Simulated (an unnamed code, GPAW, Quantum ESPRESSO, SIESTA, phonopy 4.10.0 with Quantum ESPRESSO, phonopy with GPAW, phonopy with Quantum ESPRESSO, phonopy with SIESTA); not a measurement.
# BaZrTe3 (Pm-3m): frozen phonons in the unit cell

Aim: the zone-centre modes of BaZrTe3 (Pm-3m) from the forces on displaced atoms, in more than one program.

Method: DFT PBE, plane waves, GBRV ultrasoft pseudopotentials (first level), in Quantum ESPRESSO 7.5.

The structure was built from a prototype and need not be the compound's stable phase.

**1. Starting point**

It takes space group Pm-3m (No. 221, cubic). The conventional cell has a = 5.684 Å, b = 5.684 Å, c = 5.684 Å, α = 90.00°, β = 90.00°, γ = 90.00°. Ba has 12 Te at 4.02 Å nearest. Nearest to Zr lie 6 Te at 2.84 Å. Nearest to Te lie 2 Zr at 2.84 Å and 4 Ba at 4.02 Å. Farther neighbours and most contacts between anions are not listed.

**2. A probe with smearing**

A cheap run with smearing and empty bands tells whether the crystal has a gap, which sets the smearing width and the k meshes later on.

This step: DFT PBE, scalar-relativistic, plane waves, PAW; PAW set soft_1 (unnamed code).

input.yaml reads:

```yaml
crystal:
  lattice:
    - [5.6842, 0.0, 0.0]
    - [0.0, 5.6842, 0.0]
    - [0.0, 0.0, 5.6842]
  atoms:
    - { symbol: Ba, position: [0.0, 0.0, 0.0] }
    - { symbol: Zr, position: [0.5, 0.5, 0.5] }
    - { symbol: Te, position: [0.5, 0.5, 0.0] }
    - { symbol: Te, position: [0.5, 0.0, 0.5] }
    - { symbol: Te, position: [0.0, 0.5, 0.5] }
kpoints:
  mp_grid: { grid: [4, 4, 4] }
hamiltonian:
  xc: pbe
  pseudopotentials: { kind: paw, paw: { folder: soft_1 } }
scf:
  occupations: { method: gaussian, width: 0.1 }
output:
  forces: true
  stress: true
  eigenvalues: true
```

Command:

```bash
> dft run input.yaml --threads 4 --pin off --max-ram 9216MiB --backend cpu --events-out ev --progress --plain --runs-dir out
```

Numbers of over 12 decimals in the logs are rounded to 6 here.

The log of the run:

```text
Engine: dft, aarch64-unknown-linux-gnu
Pseudopotentials: kind: paw
Pseudopotential: Ba, paw, valence charge 10, recommended cutoff 420 eV (normal), soft_1/Ba.paw
Pseudopotential: Zr, paw, valence charge 12, recommended cutoff 420 eV (normal), soft_1/Zr.paw
Pseudopotential: Te, paw, valence charge 16, recommended cutoff 420 eV (normal), soft_1/Te.paw
Functional definition: PBE
  parameter kappa = 0.804
  parameter beta = 0.066725
  exchange = pbe_x(kappa = kappa, mu = beta*pi^2/3)
  correlation = pbe_c(beta = beta)
Crystal: 5 atoms, lattice volume = 183.657 Å³
Basis set: ecut = 420 eV, 3695 PW (Γ), exchange–correlation on 80×80×80 points (8 copies of the dense FFT grid, shifted against one another)
Bands: 42, of which v1, the nominal top of the filled ones, is band 35 counted from 1 (34 counted from 0)
Symmetry: 48 space group operations
Space group: Pm-3m (ITA 221), of the structure as read, at distance tolerance 5.7e-5 Å
[...]
--- Forces (eV/Å), atoms counted from 1 ---
  atom   1  Ba    -0.00000000     0.00000000     0.00000000
  atom   2  Zr     0.00000000     0.00000000     0.00000000
  atom   3  Te     0.00000000    -0.00000000     0.00000000
  atom   4  Te     0.00000000    -0.00000000     0.00000000
  atom   5  Te     0.00000000     0.00000000     0.00000000
  max |Σ_I F_I| component: 1.10e-28 eV/Å
--- Stress (GPa, compression-positive) ---
       -0.449479      -0.000000       0.000000
       -0.000000      -0.449479       0.000000
        0.000000      -0.000000      -0.449479
  P = ⅓ Tr σ = -0.4495 GPa (-4.495 kbar)
--- Band table (eV; the first three rows and the last of 10) ---
  k-point 0: bands = [... 31 lower, 7.1883, 8.0933, 8.0933, 8.0933, 8.2529, 8.2529, 8.2529, 9.6539, ... 3 higher]
  k-point 1: bands = [... 31 lower, 6.7474, 6.7775, 7.7657, 7.7657, 8.3114, 9.4248, 9.4248, 9.9208, ... 3 higher]
  k-point 2: bands = [... 31 lower, 5.9581, 6.4752, 7.6568, 7.6568, 8.3754, 9.9948, 10.2045, 10.2045, ... 3 higher]
  k-point 9: bands = [... 31 lower, 5.1245, 8.5158, 8.5158, 8.5158, 10.2095, 10.3015, 10.3015, 10.3015, ... 3 higher]
[key lines of the parts left out:]
SCF converged after 9 iterations
Free energy (F): -31079.158887 eV
Fermi energy:    8.376084 eV
```

It took 1.6 s on 4 threads of Arm Neoverse V2, shared host; peak memory 0.53 GiB; 5.6 s of CPU time.

Worked out from the results:

```
pressure          : -0.4495 GPa
volume per atom   : 36.73 Å³
gap on the k-mesh : 0 eV
```

No gap opens on this mesh, so smearing is kept; the start stands at -0.45 GPa.

**3. The level's own cell, Quantum ESPRESSO PBE**

A level has its own equilibrium cell, which is sought here; levels that aren't relaxed below take the first one's cell. Plane waves with GBRV ultrasoft potentials: the basis doesn't move with the atoms and converges with the cutoff.

This step: DFT PBE, plane waves, GBRV ultrasoft pseudopotentials (Quantum ESPRESSO 7.5).

relax.py reads:

```python
import os
import numpy as np
from ase.io import read, write
from ase.calculators.espresso import Espresso, EspressoProfile
from ase.constraints import FixSymmetry
from ase.optimize import BFGS
from ase.filters import FrechetCellFilter

def calculator(label):
    return Espresso(profile=EspressoProfile(command='mpirun -n 4 pw.x -nk 4', pseudo_dir=os.path.abspath('pseudo')), directory=label,
                    pseudopotentials={'Ba': 'Ba.upf', 'Zr': 'Zr.upf', 'Te': 'Te.upf'}, kpts=(6, 6, 6),
                    input_data=dict(ecutwfc=54.0, ecutrho=324.0, occupations='smearing', smearing='fd', degauss=0.00735, conv_thr=1e-10,
                                    mixing_beta=0.7, electron_maxstep=200, tprnfor=True, tstress=True, disk_io='none'))

atoms = read('POSCAR')
atoms.set_constraint(FixSymmetry(atoms, symprec=1e-3))
atoms.calc = calculator('relax')
opt = BFGS(FrechetCellFilter(atoms), trajectory='relax.traj')
if not opt.run(fmax=0.002, steps=80):
    raise RuntimeError('relaxation not converged')
print('cell', atoms.cell.cellpar().round(4), 'volume per atom', round(atoms.get_volume() / len(atoms), 4))
```

POSCAR reads:

```
Ba Zr Te
 1.0000000000000000
     5.6841999999999997    0.0000000000000000    0.0000000000000000
     0.0000000000000000    5.6841999999999997    0.0000000000000000
     0.0000000000000000    0.0000000000000000    5.6841999999999997
 Ba  Zr  Te 
   1   1   3
Direct
  0.0000000000000000  0.0000000000000000  0.0000000000000000
  0.4999999999999999  0.4999999999999999  0.4999999999999999
  0.4999999999999999  0.4999999999999999  0.0000000000000000
  0.4999999999999999  0.0000000000000000  0.4999999999999999
  0.0000000000000000  0.4999999999999999  0.4999999999999999
```

Command:

```bash
> python relax.py
```

The log of the run:

```text
[clock times left out]
Step          Energy          fmax
BFGS:    0    -3392.267356        0.054567
BFGS:    1    -3392.267474        0.049823
BFGS:    2    -3392.268053        0.000000
cell [ 5.674  5.674  5.674 90.    90.    90.   ] volume per atom 36.5344
```

The steps of the relaxation:

```
step  energy less that of the first step (eV)  volume (Å³)
   1                                   0.0000       183.66
   2                                  -0.0001       183.57
   3                                  -0.0007       182.67
```

```
conventional cell, symmetrised  before  after  change
                         a (Å)   5.684  5.674  -0.2 %
                         b (Å)   5.684  5.674  -0.2 %
                         c (Å)   5.684  5.674  -0.2 %
              volume (Å³/atom)   36.73  36.53  -0.5 %
```

The relaxed structure:

```
Ba Zr Te
1.0
     5.67402    0.00000    0.00000
     0.00000    5.67402    0.00000
     0.00000    0.00000    5.67402
Ba Zr Te
1 1 3
Cartesian
  0.0000 0.0000 0.0000
  2.8370 2.8370 2.8370
  2.8370 2.8370 0.0000
  2.8370 0.0000 2.8370
  0.0000 2.8370 2.8370
```

Numbers from this step:

| Property | Result |
| --- | --- |
| volume per atom | 36.53 Å³ |

The cutoff is raised for this step, since the stress converges more slowly than the forces and a low one would shrink the cell.

**4. Displaced cells, Quantum ESPRESSO PBE (own cell)**

At the zone centre all cells move alike, so single atoms of the unit cell are moved, by 0.02 Å along the few directions that symmetry leaves unlike.

forces.py reads:

```python
import os
import numpy as np
from ase.io import read, write
from ase.calculators.espresso import Espresso, EspressoProfile
from glob import glob

def calculator(label):
    return Espresso(profile=EspressoProfile(command='mpirun -n 4 pw.x -nk 4', pseudo_dir=os.path.abspath('pseudo')), directory=label,
                    pseudopotentials={'Ba': 'Ba.upf', 'Zr': 'Zr.upf', 'Te': 'Te.upf'}, kpts=(6, 6, 6),
                    input_data=dict(ecutwfc=40.0, ecutrho=240.0, occupations='smearing', smearing='fd', degauss=0.00735, conv_thr=1e-10,
                                    mixing_beta=0.7, electron_maxstep=200, tprnfor=True, tstress=False, disk_io='none'))

forces = []
for name in sorted(glob('POSCAR-*')):
    atoms = read(name, format='vasp')
    atoms.calc = calculator(name.replace('POSCAR', 'disp'))
    forces.append(atoms.get_forces())
    print(name, 'energy', round(atoms.get_potential_energy(), 6), 'eV  largest force', round(float(abs(forces[-1]).max()), 5), 'eV/A', flush=True)
np.save('forces.npy', np.array(forces))
```

POSCAR reads:

```
Ba Zr Te
 1.0000000000000000
     5.6740173999999994    0.0000000000000000    0.0000000000000000
     0.0000000000000000    5.6740173999999994    0.0000000000000000
     0.0000000000000000    0.0000000000000000    5.6740173999999994
 Ba  Zr  Te 
   1   1   3
Direct
  0.0000000000000000  0.0000000000000000  0.0000000000000000
  0.5000000000000000  0.5000000000000000  0.5000000000000000
  0.5000000000000000  0.5000000000000000  0.0000000000000000
  0.5000000000000000  0.0000000000000000  0.5000000000000000
  0.0000000000000000  0.5000000000000000  0.5000000000000000
```

displace.py reads:

```python
import phonopy
from phonopy.interface.calculator import read_crystal_structure, write_supercells_with_displacements

cell, info = read_crystal_structure('POSCAR', interface_mode='vasp')
ph = phonopy.Phonopy(cell, supercell_matrix=[1, 1, 1], primitive_matrix='P')
ph.generate_displacements(distance=0.02)
write_supercells_with_displacements('vasp', ph.supercell, ph.supercells_with_displacements)
ph.save('phonopy_disp.yaml')
print(len(ph.supercells_with_displacements), 'displaced supercells of', len(ph.supercell), 'atoms')
```

Command:

```bash
> python displace.py
> python forces.py
```

The log of the run:

```text
POSCAR-001 energy -3392.263788 eV  largest force 0.00825 eV/A
POSCAR-002 energy -3392.262847 eV  largest force 0.12345 eV/A
POSCAR-003 energy -3392.262689 eV  largest force 0.13807 eV/A
```

The largest force components lie between 0.0083 and 0.14 eV/Å. The forces are taken at 40 Ry, well under the cutoff of the relaxation, so they carry a larger basis error.

**5. Force constants by phonopy, Quantum ESPRESSO PBE (own cell)**

Forces over shifts give the constants, symmetry fills in the rest, and the drift of the forces is removed so that the acoustic modes vanish at Γ.

phonons.py reads:

```python
import numpy as np
import phonopy

ph = phonopy.load('phonopy_disp.yaml', produce_fc=False, is_nac=False)
f = np.load('forces.npy')
ph.forces = f - f.mean(axis=1, keepdims=True)
ph.produce_force_constants()
ph.symmetrize_force_constants()
ph.run_qpoints([[0, 0, 0]])
print('THz', np.round(ph.qpoints.frequencies[0], 3))
ph.set_irreps([0, 0, 0], degeneracy_tolerance=0.05)
ph.show_irreps()
```

Command:

```bash
> python phonons.py
```

The log of the run:

```text
THz [-0.976 -0.976 -0.976 -0.    -0.     0.     0.033  0.033  0.033  1.156
  1.156  1.156  5.529  5.529  5.529]

-------------------------------
  Irreducible representations
-------------------------------
q-point: [0. 0. 0.]
Point group: m-3m
Point group at q-point: m-3m

Original rotation matrices:

     1         2         3         4         5         6
 --------  --------  --------  --------  --------  --------
  1  0  0  -1  0  0   0 -1  0   0  1  0  -1  0  0   1  0  0
  0  1  0   0 -1  0   1  0  0  -1  0  0   0 -1  0   0  1  0
  0  0  1   0  0 -1   0  0  1   0  0 -1   0  0  1   0  0 -1

     7         8         9        10        11        12
 --------  --------  --------  --------  --------  --------
  0  1  0   0 -1  0   1  0  0  -1  0  0   0 -1  0   0  1  0
 -1  0  0   1  0  0   0 -1  0   0  1  0  -1  0  0   1  0  0
  0  0  1   0  0 -1   0  0 -1   0  0  1   0  0 -1   0  0  1

    13        14        15        16        17        18
 --------  --------  --------  --------  --------  --------
 -1  0  0   1  0  0   0  1  0   0 -1  0   0  0  1   0  0 -1
  0  1  0   0 -1  0   1  0  0  -1  0  0   1  0  0  -1  0  0
  0  0 -1   0  0  1   0  0 -1   0  0  1   0  1  0   0 -1  0

    19        20        21        22        23        24
 --------  --------  --------  --------  --------  --------
  0  0  1   0  0 -1   0  0  1   0  0 -1   0  0  1   0  0 -1
  0 -1  0   0  1  0  -1  0  0   1  0  0   0  1  0   0 -1  0
  1  0  0  -1  0  0   0 -1  0   0  1  0  -1  0  0   1  0  0

    25        26        27        28        29        30
 --------  --------  --------  --------  --------  --------
  0  0 -1   0  0  1   0  0 -1   0  0  1   0  0 -1   0  0  1
  1  0  0  -1  0  0   0 -1  0   0  1  0  -1  0  0   1  0  0
  0 -1  0   0  1  0  -1  0  0   1  0  0   0  1  0   0 -1  0

    31        32        33        34        35        36
 --------  --------  --------  --------  --------  --------
  0  0 -1   0  0  1   0  1  0   0 -1  0   1  0  0  -1  0  0
[...]
37        38        39        40        41        42
 --------  --------  --------  --------  --------  --------
[...]
43        44        45        46        47        48
 --------  --------  --------  --------  --------  --------
[...]
Transformation matrix:

 1.000  0.000  0.000
 0.000  1.000  0.000
 0.000  0.000  1.000

Rotation matrices after transformation matrix:

     E         i        C4        S4       C4^2       sgh
 --------  --------  --------  --------  --------  --------
[...]
C4        S4       C4^2       sgh       C2        sgd
 --------  --------  --------  --------  --------  --------
[...]
C4^2       sgh       C2        sgd       C3        S6
 --------  --------  --------  --------  --------  --------
[...]
C2        sgd       C3        S6        C4        S4
 --------  --------  --------  --------  --------  --------
[...]
C3        S6        C2        sgd       C3        S6
 --------  --------  --------  --------  --------  --------
[...]
C4        S4        C3        S6        C4        S4
 --------  --------  --------  --------  --------  --------
[...]
0  1  0   0 -1  0   0  0  1   0  0 -1   0  0  1   0  0 -1
  1  0  0  -1  0  0   1  0  0  -1  0  0   0 -1  0   0  1  0

    C3        S6        C2        sgd       C3        S6
 --------  --------  --------  --------  --------  --------
  0 -1  0   0  1  0  -1  0  0   1  0  0   0 -1  0   0  1  0
  0  0  1   0  0 -1   0  0  1   0  0 -1   0  0 -1   0  0  1
 -1  0  0   1  0  0   0  1  0   0 -1  0   1  0  0  -1  0  0

    C2        sgd       C3        S6        C4        S4
 --------  --------  --------  --------  --------  --------
 -1  0  0   1  0  0   0  1  0   0 -1  0   1  0  0  -1  0  0
  0  0 -1   0  0  1   0  0 -1   0  0  1   0  0 -1   0  0  1
  0 -1  0   0  1  0  -1  0  0   1  0  0   0  1  0   0 -1  0

Character table:

  1 (  -0.976): T1u
    ( 3,   0.0) ( 3, 180.0) ( 1,   0.0) ( 1, 180.0) ( 1, 180.0) ( 1,   0.0)
    ( 1,   0.0) ( 1, 180.0) ( 1, 180.0) ( 1,   0.0) ( 1, 180.0) ( 1,   0.0)
    ( 1, 180.0) ( 1,   0.0) ( 1, 180.0) ( 1,   0.0) ( 0,   0.0) ( 0,   0.0)
    ( 1, 180.0) ( 1,   0.0) ( 0,   0.0) ( 0,   0.0) ( 1,   0.0) ( 1, 180.0)
    ( 0,   0.0) ( 0,   0.0) ( 1, 180.0) ( 1,   0.0) ( 0,   0.0) ( 0,   0.0)
    ( 1,   0.0) ( 1, 180.0) ( 0,   0.0) ( 0,   0.0) ( 1,   0.0) ( 1, 180.0)
    ( 0,   0.0) ( 0,   0.0) ( 1, 180.0) ( 1,   0.0) ( 0,   0.0) ( 0,   0.0)
    ( 1, 180.0) ( 1,   0.0) ( 0,   0.0) ( 0,   0.0) ( 1,   0.0) ( 1, 180.0)

  4 (  -0.000): Not found. Try adjusting tolerance value in IRREPS.
    ( 6,   0.0) ( 6, 180.0) ( 0,   0.0) ( 0,   0.0) ( 2, 180.0) ( 2,   0.0)
    ( 0,   0.0) ( 0,   0.0) ( 2, 180.0) ( 2,   0.0) ( 0,   0.0) ( 0,   0.0)
    ( 2, 180.0) ( 2,   0.0) ( 0,   0.0) ( 0,   0.0) ( 0,   0.0) ( 0,   0.0)
    ( 0,   0.0) ( 0,   0.0) ( 0,   0.0) ( 0,   0.0) ( 0,   0.0) ( 0,   0.0)
    ( 0,   0.0) ( 0,   0.0) ( 0,   0.0) ( 0,   0.0) ( 0,   0.0) ( 0,   0.0)
    ( 0,   0.0) ( 0,   0.0) ( 0,   0.0) ( 0,   0.0) ( 0,   0.0) ( 0,   0.0)
    ( 0,   0.0) ( 0,   0.0) ( 0,   0.0) ( 0,   0.0) ( 0,   0.0) ( 0,   0.0)
    ( 0,   0.0) ( 0,   0.0) ( 0,   0.0) ( 0,   0.0) ( 0,   0.0) ( 0,   0.0)

 10 (   1.156): T1u
[...]
13 (   5.529): T1u
    ( 3,   0.0) ( 3, 180.0) ( 1,   0.0) ( 1, 180.0) ( 1, 180.0) ( 1,   0.0)
    ( 1,   0.0) ( 1, 180.0) ( 1, 180.0) ( 1,   0.0) ( 1, 180.0) ( 1,   0.0)
    ( 1, 180.0) ( 1,   0.0) ( 1, 180.0) ( 1,   0.0) ( 0,   0.0) ( 0,   0.0)
    ( 1, 180.0) ( 1,   0.0) ( 0,   0.0) ( 0,   0.0) ( 1,   0.0) ( 1, 180.0)
    ( 0,   0.0) ( 0,   0.0) ( 1, 180.0) ( 1,   0.0) ( 0,   0.0) ( 0,   0.0)
    ( 1,   0.0) ( 1, 180.0) ( 0,   0.0) ( 0,   0.0) ( 1,   0.0) ( 1, 180.0)
    ( 0,   0.0) ( 0,   0.0) ( 1, 180.0) ( 1,   0.0) ( 0,   0.0) ( 0,   0.0)
    ( 1, 180.0) ( 1,   0.0) ( 0,   0.0) ( 0,   0.0) ( 1,   0.0) ( 1, 180.0)
```

Numbers from this step:

* highest optical zone-centre mode (no LO-TO term): 184.4 cm⁻¹
* lowest optical zone-centre mode: -32.54 cm⁻¹

No LO-TO term; unit eigenvectors of the mass-weighted matrix. Modes at Γ, with each element's share of the kinetic energy (negative means imaginary):

```
mode  frequency (cm⁻¹)  Ba %  Zr %  Te %
   1             -32.5    78     5    18
   2             -32.5    78     5    18
   3             -32.5    78     5    18
   4               0.0    22    15    63
   5               0.0    22    15    63
   6               0.0    22    15    63
   7               1.1     0     0   100
   8               1.1     0     0   100
   9               1.1     0     0   100
  10              38.6     0    45    55
  11              38.6     0    45    55
  12              38.6     0    45    55
  13             184.4     0    36    64
  14             184.4     0    36    64
  15             184.4     0    36    64
```

Displacements in mode 3 (-32.5 cm⁻¹), the largest set to 1:
```
Ba1  0.61  1.00  0.82
Zr2 -0.18 -0.30 -0.25
Te3 -0.18 -0.29 -0.23
Te4 -0.18 -0.28 -0.24
Te5 -0.17 -0.29 -0.24
```

Displacements in mode 13 (184.4 cm⁻¹), the largest set to 1:
```
Ba1 -0.01  0.00  0.00
Zr2 -0.91  0.00  0.00
Te3 -0.17  0.00  0.00
Te4 -0.17  0.00  0.00
Te5  1.00  0.00  0.00
```

The lowest optical mode at Γ is imaginary, 33i cm⁻¹.

**6. Relaxing the cell, GPAW PBE**

A level has its own equilibrium cell, which is sought here; levels that aren't relaxed below take the first one's cell. Plane waves don't move with the atoms and converge with the cutoff; the PAW setups add fixed atomic parts.

This step: DFT PBE, scalar-relativistic, plane waves, GPAW PAW setups (GPAW 26.7.0).

relax.py reads:

```python
import os
import numpy as np
from ase.io import read, write
from gpaw import GPAW, PW, FermiDirac
from ase.constraints import FixSymmetry
from ase.optimize import BFGS
from ase.filters import FrechetCellFilter

def calculator(label):
    return GPAW(mode=PW(650), xc='PBE', kpts={'size': (6, 6, 6), 'gamma': True}, occupations=FermiDirac(0.1),
                convergence={'forces': 1e-4, 'density': 1e-7}, maxiter=200, txt=label + '.txt')

atoms = read('POSCAR')
atoms.set_constraint(FixSymmetry(atoms, symprec=1e-3))
atoms.calc = calculator('relax')
opt = BFGS(FrechetCellFilter(atoms), trajectory='relax.traj')
if not opt.run(fmax=0.002, steps=80):
    raise RuntimeError('relaxation not converged')
print('cell', atoms.cell.cellpar().round(4), 'volume per atom', round(atoms.get_volume() / len(atoms), 4))
```

POSCAR is that of step 4.

Command:

```bash
> mpirun -n 4 gpaw python relax.py
```

The log of the run:

```text
[clock times left out]
Step          Energy          fmax
BFGS:    0      -24.353099        0.036472
BFGS:    1      -24.353153        0.033314
BFGS:    2      -24.353387        0.000134
cell [ 5.6672  5.6672  5.6672 90.     90.     90.    ] volume per atom 36.4028
cell [ 5.6672  5.6672  5.6672 90.     90.     90.    ] volume per atom 36.4028
cell [ 5.6672  5.6672  5.6672 90.     90.     90.    ] volume per atom 36.4028
cell [ 5.6672  5.6672  5.6672 90.     90.     90.    ] volume per atom 36.4028
```

The steps of the relaxation:

```
step  energy less that of the first step (eV)  volume (Å³)
   1                                   0.0000       182.67
   2                                  -0.0001       182.61
   3                                  -0.0003       182.01
```

```
conventional cell, symmetrised  before  after  change
                         a (Å)   5.674  5.667  -0.1 %
                         b (Å)   5.674  5.667  -0.1 %
                         c (Å)   5.674  5.667  -0.1 %
              volume (Å³/atom)   36.53  36.40  -0.4 %
```

The relaxed structure:

```
CELL_PARAMETERS angstrom
5.66719 0.00000 0.00000
0.00000 5.66719 0.00000
0.00000 0.00000 5.66719
ATOMIC_POSITIONS crystal
Ba 0.00000 0.00000 0.00000
Zr 0.50000 0.50000 0.50000
Te 0.50000 0.50000 0.00000
Te 0.50000 0.00000 0.50000
Te 0.00000 0.50000 0.50000
```

Worked out from the results:

- volume per atom: 36.40 Å³

Its volume is 0.4 % below that of the first level. The cutoff is raised for this step, since the stress converges more slowly than the forces and a low one would shrink the cell.

(Continued in part 2 of 2.)

[Host names and launcher messages were left out of these logs when they were recorded.]

[Logs are printed without paths, hosts, clocks, repeated set-up lines and the standing remarks that a program may print on its own settings, such as how far it seeks lower states.]

[Hosts, paths, dates, database ids (printed as entryN), source tags and the programs' standing remarks are cut or masked in the printed files.]
